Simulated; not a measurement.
# What other settings do to the phonons of NaVSe3 (model cell, started as cubic perovskite with V in the octahedra)

Wanted: the effect of changed and faulty phonon settings on NaVSe3 (model cell, started as cubic perovskite with V in the octahedra).

Method: DFT PBE, scalar-relativistic, plane waves, PAW.

Most raw output is cut from this account.

The structure was built from a prototype and need not be the compound's stable phase.

## (1) The structure

It takes space group Pm-3m (No. 221, cubic). Conventional cell: a = 4.899 Å, b = 4.899 Å, c = 4.899 Å, α = 90.00°, β = 90.00°, γ = 90.00°. Nearest to Na lie 12 Se at 3.46 Å. V has 6 Se at 2.45 Å nearest. Nearest to Se lie 2 V at 2.45 Å and 4 Na at 3.46 Å. Farther neighbours and most contacts between anions are not listed.

## (2) Response at finite wavevector

The cell comes from relaxations at this level that are not shown. Stability and thermal properties need the whole zone. Linear response on a 2×2×2 q mesh gives force constants as far as a supercell of that size would.

File input.yaml:

```yaml
crystal:
  lattice:
    - [4.8990130555, 0.0, 0.0]
    - [0.0, 4.8990130555, 0.0]
    - [0.0, 0.0, 4.8990130555]
  atoms:
    - { symbol: Na, position: [0.0, 0.0, 0.0] }
    - { symbol: V, position: [0.5, 0.5, 0.5] }
    - { symbol: Se, position: [0.5, 0.5, 0.0] }
    - { symbol: Se, position: [0.5, 0.0, 0.5] }
    - { symbol: Se, position: [0.0, 0.5, 0.5] }
kpoints:
  mp_grid: { grid: [6, 6, 6] }
hamiltonian:
  xc: pbe
scf:
  occupations: { method: methfessel_paxton, width: 0.15 }
output:
  eigenvalues: true
phonons:
  method: dfpt
  qmesh: [2, 2, 2]
  temperatures: { t_max: 1000, t_step: 50 }
  qpath:
    path:
      - [[0.0, 0.0, 0.0], [0.0, 0.5, 0.0], [0.5, 0.5, 0.0], [0.0, 0.0, 0.0], [0.5, 0.5, 0.5], [0.0, 0.5, 0.0]]
      - [[0.5, 0.5, 0.5], [0.5, 0.5, 0.0]]
    npoints: 10
```

Started as:

```sh
dft run input.yaml --threads 8 --pin off --max-ram 14336MiB --backend cpu --events-out ev --progress --plain --runs-dir out
```

Elapsed: 6.6 min, on 8 threads of Arm Neoverse N1, shared host; peak memory 1.4 GiB.

This run has no spin polarisation, although V can carry a moment.

Numbers from this step:

```yaml
volume_per_atom: 23.52 Å³
gap_on_the_k_mesh: 0 eV
sum_rule_residual_before_enforcement: 3.77e-5 eV/Å²
lowest_frequency_on_the_path: -146.4 cm⁻¹
point_group: m-3m
highest_frequency_on_the_path_or_at_a_solved_wavevector: 249.6 cm⁻¹
highest_optical_mode_at_the_zone_centre_no_lo_to_term: 198.5 cm⁻¹
lowest_optical_zone_centre_mode: -143.7 cm⁻¹
lowest_mode_on_the_q_mesh_acoustic_modes_at_gamma_apart: -146.4 cm⁻¹
```

Frequencies (cm⁻¹) solved at each irreducible wavevector; negative means imaginary. Frequencies by wavevector, by row:

| q in reciprocal lattice units | star | mode 1 | mode 2 | mode 3 | mode 4 | mode 13 | mode 14 | mode 15 |
| --- | --- | --- | --- | --- | --- | --- | --- | --- |
| 0 0 0 | 1 | -143.7 | -143.7 | -143.7 | -27 | 198.5 | 198.5 | 198.5 |
| 0 0 -0.5 | 3 | -128.8 | -128.8 | -11.3 | -11.3 | 190.1 | 190.1 | 204.6 |
| 0 -0.5 -0.5 | 3 | -107.2 | -69.5 | -61.6 | -50 | 129.7 | 180.9 | 227.8 |
| -0.5 -0.5 -0.5 | 1 | -146.4 | -146.4 | -60.7 | -60.7 | 122.2 | 122.2 | 249.2 |

Symmetry leaves 4 wavevectors to solve. The lowest mode among them, the acoustic zeros apart, lies at q = (-0.5, -0.5, -0.5) and is imaginary, 146.4i cm⁻¹, so the energy falls along it.

## (3) Test: response accuracy low

The change under test: response accuracy low. The key sets when the response loops end.

Edit input.yaml of step 2 so:

```diff
@@ -28 +28,2 @@
     npoints: 10
+  response_accuracy: low
```

It took 3 min on 8 threads; peak memory 1.3 GiB.

The run was cut off at the time limit after its SCF cycle had converged; no result of it is taken.

The program's message: “Warning: RAYON”

## (4) Test: SCF threshold 0.001 eV

The change under test: SCF threshold 0.001 eV. Left out, the threshold of a response run is 1e-10 eV or tighter, since second derivatives need a tighter ground state than energies do; the typed value is looser. Against the base run the input also has a cap on SCF iterations.

Edit input.yaml of step 3 so:

```diff
@@ -17,2 +17,4 @@
   occupations: { method: methfessel_paxton, width: 0.15 }
+  max_iter: 80
+  convergence: { dr2_threshold: 0.001 }
 output:
@@ -28,2 +30 @@
     npoints: 10
-  response_accuracy: low
```

Elapsed: 2.1 min, on 8 threads; peak memory 1.3 GiB.

The run was cut off at its time limit.

The program's message: “Warning: RAYON”

The fault put into the input: an SCF threshold too loose for phonons.

## (5) Outcome

```yaml
highest_optical_mode_at_the_zone_centre_no_lo_to_term_base: 199 cm⁻¹
lowest_optical_zone_centre_mode_base: -144 cm⁻¹
```

With response accuracy low the run was stopped at its time limit after 182 s, which says nothing on the setting. With SCF threshold 0.001 eV the run was stopped at its time limit after 127 s, which says nothing on the setting. The base run itself has imaginary modes: it ran to its end, but the structure is not a minimum. With no gap, or one that is small against the smearing, the frequencies hang on the k mesh and the smearing, most of all near Kohn anomalies. The phonon runs are without spin polarisation, although V often carries a moment. A phonon run warned that its eigensolver left some bands unconverged in a pass. The starting cell was built on a prototype and not taken from a measurement, so the phase need not exist. These are harmonic frequencies at zero temperature: anharmonic shifts, linewidths and thermal expansion are left out.

[Logs are printed without paths, hosts, clocks, repeated set-up lines and the standing remarks that a program may print on its own settings, such as how far it seeks lower states.]

[Hosts, paths, dates, database ids (printed as entryN), source tags and the programs' standing remarks are cut or masked in the printed files.]
